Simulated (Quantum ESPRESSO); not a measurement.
# Angle-resolved view of the (110) face of bcc Mo (8-atom slab)

Wanted: the bands by layer, the work function or ionisation potential, and valence spectra of the (110) face of bcc Mo (8-atom slab).

Program: Quantum ESPRESSO 7.5. Level of theory: DFT, PBEsol, plane waves, ultrasoft GBRV pseudopotentials, scalar-relativistic. Results are calculated unless marked as measured.

## Step 1: The starting structure

The cell holds 8 atoms: 8 Mo. Cell: a = 3.147 Å, b = 2.725 Å, c = 29.577 Å, α = 90.0°, β = 90.0°, γ = 54.7°. It derives from Mo. How the cell was made: stoichiometric; both faces alike; layers: 8. Regions: L1, 1 atom (1 Mo); L2, 1 atom (1 Mo); L3, 1 atom (1 Mo); mid, 2 atoms (2 Mo); rest, 3 atoms (3 Mo). Vacuum lies along c.

## Step 2: Relaxation

The cut or typed positions aren't at rest, and spectra shift with geometry, so the relaxation comes first. 2 atoms are held to stand for the bulk.

relax.in reads:

```
&control
  calculation = 'relax'
  prefix = 'pes'
  outdir = './tmp'
  pseudo_dir = './pp'
  tprnfor = .true.
  nstep = 45
  forc_conv_thr = 0.00117
/
&system
  ibrav = 0
  nat = 8
  ntyp = 1
  ecutwfc = 40.0
  ecutrho = 200.0
  occupations = 'smearing'
  nbnd = 64
  smearing = 'fd'
  degauss = 0.00367
/
&electrons
  conv_thr = 4.8e-08
  mixing_beta = 0.3
  electron_maxstep = 120
  mixing_mode = 'local-TF'
/
&ions
/
ATOMIC_SPECIES
Mo 95.9500 mo_pbesol_v1.uspp.F.UPF
CELL_PARAMETERS angstrom
 3.147000000 0.000000000 0.000000000
 1.573500000 2.225265040 0.000000000
 0.000000000 0.000000000 29.576855283
ATOMIC_POSITIONS crystal
Mo 0.000000000 0.000000000 0.763328456
Mo 0.500000000 0.000000000 0.688091754
Mo 0.000000000 0.000000000 0.612855053
Mo 0.500000000 0.000000000 0.537618351 0 0 0
Mo 0.000000000 0.000000000 0.462381649 0 0 0
Mo 0.500000000 0.000000000 0.387144947
Mo 0.000000000 0.000000000 0.311908246
Mo 0.500000000 0.000000000 0.236671544
K_POINTS automatic
14 14 1 0 0 0
```

Launch:

```bash
$ OMP_NUM_THREADS=1 mpirun -n 4 pw.x -nk 4 -in relax.in > relax.out
```

Log:

```text
Program PWSCF v.7.5 starts

     This program is part of the open-source Quantum ESPRESSO suite
     for quantum simulation of materials; please cite
         "P. Giannozzi et al., J. Phys.:Condens. Matter 21 395502 (2009);
         "P. Giannozzi et al., J. Phys.:Condens. Matter 29 465901 (2017);
         "P. Giannozzi et al., J. Chem. Phys. 152 154105 (2020);
          URL
     in publications or presentations arising from this work. More details at

     Parallel version (MPI & OpenMP), running on       4 processor cores
     Number of MPI processes:                 4
     Threads/MPI process:                     1

     MPI processes distributed on     1 nodes
     110232 MiB available memory on the printing compute node when the environment starts

     Current dimensions of program PWSCF are:
     Max number of different atomic species (ntypx) = 10
     Max number of k-points (npk) =  40000
     Max angular momentum in pseudopotentials (lmaxx) =  4
     Message from routine setup:
     using ibrav=0 with symmetry is DISCOURAGED, use correct ibrav instead

     K-points division:     npool     =       4
     Subspace diagonalization in iterative solution of the eigenvalue problem:
     a serial algorithm will be used

     G-vector sticks info
     --------------------
     sticks:   dense  smooth     PW     G-vecs:    dense   smooth      PW
     Sum         399     315    117                66833    47695    9833

     Using Slab Decomposition

     bravais-lattice index     =            0
     lattice parameter (alat)  =       5.9470  a.u.
     unit-cell volume          =    1397.7422 (a.u.)^3
     number of atoms/cell      =            8
     number of atomic types    =            1
     number of electrons       =       112.00
     number of Kohn-Sham states=           64
     kinetic-energy cutoff     =      40.0000  Ry
     charge density cutoff     =     200.0000  Ry
     scf convergence threshold =      4.8E-08
     mixing beta               =       0.3000
     number of iterations used =            8  local-TF  mixing
     energy convergence thresh.=      1.0E-04
     force convergence thresh. =      1.2E-03
     Exchange-correlation= SLA  PW   PSX  PSC
                           (   1   4  10   8   0   0   0)
     nstep                     =           45

     celldm(1)=   5.946968  celldm(2)=   0.000000  celldm(3)=   0.000000
     celldm(4)=   0.000000  celldm(5)=   0.000000  celldm(6)=   0.000000

     crystal axes: (cart. coord. in units of alat)
               a(1) = (   1.000000   0.000000   0.000000 )
               a(2) = (   0.500000   0.707107   0.000000 )
               a(3) = (   0.000000   0.000000   9.398429 )

     reciprocal axes: (cart. coord. in units 2 pi/alat)
               b(1) = (  1.000000 -0.707107  0.000000 )
[...]
k =-0.5000 0.6566 0.0000 (  6002 PWs)   bands (ev):

[...]
the Fermi energy is    11.0585 ev

!    total energy              =   -1114.51395441 Ry
[...]
smearing contrib. (-TS)   =      -0.00428164 Ry
     internal energy E=F+TS    =   -1114.50967277 Ry

     The total energy is F=E-TS. E is the sum of the following terms:
     one-electron contribution =   -9712.70822538 Ry
     hartree contribution      =    4883.82042217 Ry
     xc contribution           =    -153.59525043 Ry
     ewald contribution        =    3867.97338087 Ry

     convergence has been achieved in  10 iterations

[...]
Forces acting on atoms (cartesian axes, Ry/au):

[...]
atom    7 type  1   force =     0.00000000    0.00000000    0.00935972
     atom    8 type  1   force =     0.00000000    0.00000000    0.00192997

     Total force =     0.013520     Total SCF correction =     0.000243
     Energy error            =      2.2E-04 Ry
     Gradient error          =      9.4E-03 Ry/Bohr

     number of scf cycles    =   6
     number of bfgs steps    =   5

     energy             old  =   -1114.5137363450 Ry
     energy             new  =   -1114.5139544055 Ry

     CASE: energy            _new < energy            _old

     new trust radius        =       0.0147869643 bohr
     new conv_thr            =       0.0000000010 Ry

ATOMIC_POSITIONS (crystal)
[...]
Mo               0.5000000000        0.0000000000        0.5376183510    0   0   0
Mo               0.0000000000        0.0000000000        0.4623816490    0   0   0
[...]
Mo               0.0000000000       -0.0000000000        0.3108198992
Mo               0.5000000000        0.0000000000        0.2401324871

     XML data file
     NEW-OLD atomic charge density approx. for the potential

     Check: negative core charge=   -0.000001

[...]
per-process dynamical memory:   168.8 Mb

     Self-consistent Calculation

[...]
total energy              =   -1114.51423885 Ry
     estimated scf accuracy    <          4.6E-09 Ry

     iteration # 14     ecut=    40.00 Ry     beta= 0.30
     Davidson diagonalization with overlap
     ethr =  4.13E-12,  avg # of iterations =  2.1

     negative rho (up, down):  3.269E-03 0.000E+00

     total cpu time spent up to now is     1270.5 secs

     total energy              =   -1114.51423884 Ry
     estimated scf accuracy    <          1.2E-09 Ry

     iteration # 15     ecut=    40.00 Ry     beta= 0.30
     Davidson diagonalization with overlap
     ethr =  1.10E-12,  avg # of iterations =  4.4

     negative rho (up, down):  3.266E-03 0.000E+00

     total cpu time spent up to now is     1281.0 secs

     End of self-consistent calculation

[...]
k = 0.0000-0.7071 0.0000 (  5966 PWs)   bands (ev):

[...]
k = 0.0714-0.0505 0.0000 (  5932 PWs)   bands (ev):

[...]
k = 0.0714 0.3536 0.0000 (  5920 PWs)   bands (ev):

[...]
k = 0.0714 0.4546 0.0000 (  5942 PWs)   bands (ev):

[...]
7.1229   7.3740   7.5934   7.8638   8.1825   8.2006   8.4290   8.5961
     9.3645   9.5895  10.0330  10.7525  10.7777  10.8108  11.0273  11.1669
    11.23
```

It took 26 min on 4 MPI ranks of Arm Neoverse V2, shared host.

The run was cut off at its time limit.

(Part 1 of 5 ends here.)

[Logs are printed without paths, hosts, clocks, repeated set-up lines and the standing remarks that a program may print on its own settings, such as how far it seeks lower states.]

[Hosts, paths, dates, database ids (printed as entryN), source tags and the programs' standing remarks are cut or masked in the printed files.]

[Maps of the electrostatic potential energy from the unnamed code leave out the sawtooth potential of an applied field or a dipole correction, so their vacuum need not be flat; work functions include it.]
